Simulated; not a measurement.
# GeCl2 (model cell, started as rutile), mode at q = (0, 0, -0.5) of 104.7i cm⁻¹, pattern of space group no. 92: energy from the parent against largest atomic shift, fitted and tested on a withheld row

System: GeCl2 (model cell, started as rutile), mode at q = (0, 0, -0.5) of 104.7i cm⁻¹, pattern of space group no. 92, 4 Ge and 8 Cl in the cell. Cell as run: a = 6.321, b = 6.321, c = 7.890 Å, angles 90.0, 90.0, 90.0°, 12 atoms. From the study “GeCl2 (model cell, started as rutile): a soft mode frozen in”.

Method: DFT r2SCAN, scalar-relativistic, plane waves, PAW. Settings shared by all rows: cutoff 500 eV. Each path keeps the symmetry of its pattern, so a lower phase may lie along a pattern not tried. The volume moved by more than a tenth on the k mesh of the start, so the energy gain is rough. The starting cell was built on a prototype and not taken from a measurement, so the phase need not exist.

The table, with one value held back:

| largest atomic shift (Å) | energy from the parent (meV/atom) |
| --- | --- |
| 0 | 0.0 |
| 0.04 | -1.2 |
| 0.08 | -4.6 |
| 0.14 | -12.2 |
| 0.22 | -20.0 |
| 0.32 | ? |
| 0.45 | 136.3 |

Q: Choose a law, fit it, and give the withheld energy from the parent (largest atomic shift = 0.32 Å).

**Law.** Measured from the parent, where it is zero, the energy is expanded in even powers of the amplitude, as for a mode whose two signs are alike. In symbols, E = c2 u² + c4 u⁴ + c6 u⁶, with energy from the parent in meV/atom.

**Fit.** Least squares on 5 rows gives c2 = -765.82, c4 = 7341.25 and c6 = -1163.16.

| largest atomic shift (Å) | computed | fit | computed − fit |
| --- | --- | --- | --- |
| 0.04 | -1.2 | -1.21 | 0.01 |
| 0.08 | -4.6 | -4.60 | 0.00 |
| 0.14 | -12.2 | -12.20 | 0.00 |
| 0.22 | -20.0 | -20.00 | 0.00 |
| 0.45 | 136.3 | 136.30 | 0.00 |

The quadratic term is negative, so the parent is unstable along this mode; the fit's minimum lies at u = 0.23 Å, 20.1 meV/atom down.

**Prediction.** At largest atomic shift = 0.32 Å the law predicts -2.69 meV/atom. The computed value is -3.2 meV/atom, 0.51 below the prediction. The row lies between fitted rows, so this is an interpolation.

Measured cost of this study's runs, whether or not they are used above (GeCl2, cutoff 500 eV), all on 8 threads of Arm Neoverse N1, shared host:

| run | level | atoms | k-mesh | q-mesh | runs | wall time |
| --- | --- | --- | --- | --- | --- | --- |
| SCF | r2SCAN | 6 | 4×4×4 | – | 1 | 3.2 s |
| cell relaxation | r2SCAN | 6 | 4×4×6 | – | 1 | 19 s |
| SCF | r2SCAN, spin-orbit | 6 | 4×4×6 | – | 1 | 23 s |
| cell relaxation | r2SCAN | 6 | 4×4×8 | – | 1 | 14 s |
| DFPT phonons | r2SCAN | 6 | 4×4×8 | – | 1 | 4.4 min |
| DFPT phonons | r2SCAN | 6 | 4×4×8 | 1×1×2 | 1 | 4.8 min |
| SCF | r2SCAN | 12 | 4×4×4 | – | 14 | 11 to 21 s each |
| cell relaxation | r2SCAN | 12 | 4×4×4 | – | 1 | 1.9 min |

[Hosts, paths, dates, database ids (printed as entryN), source tags and the programs' standing remarks are cut or masked in the printed files.]
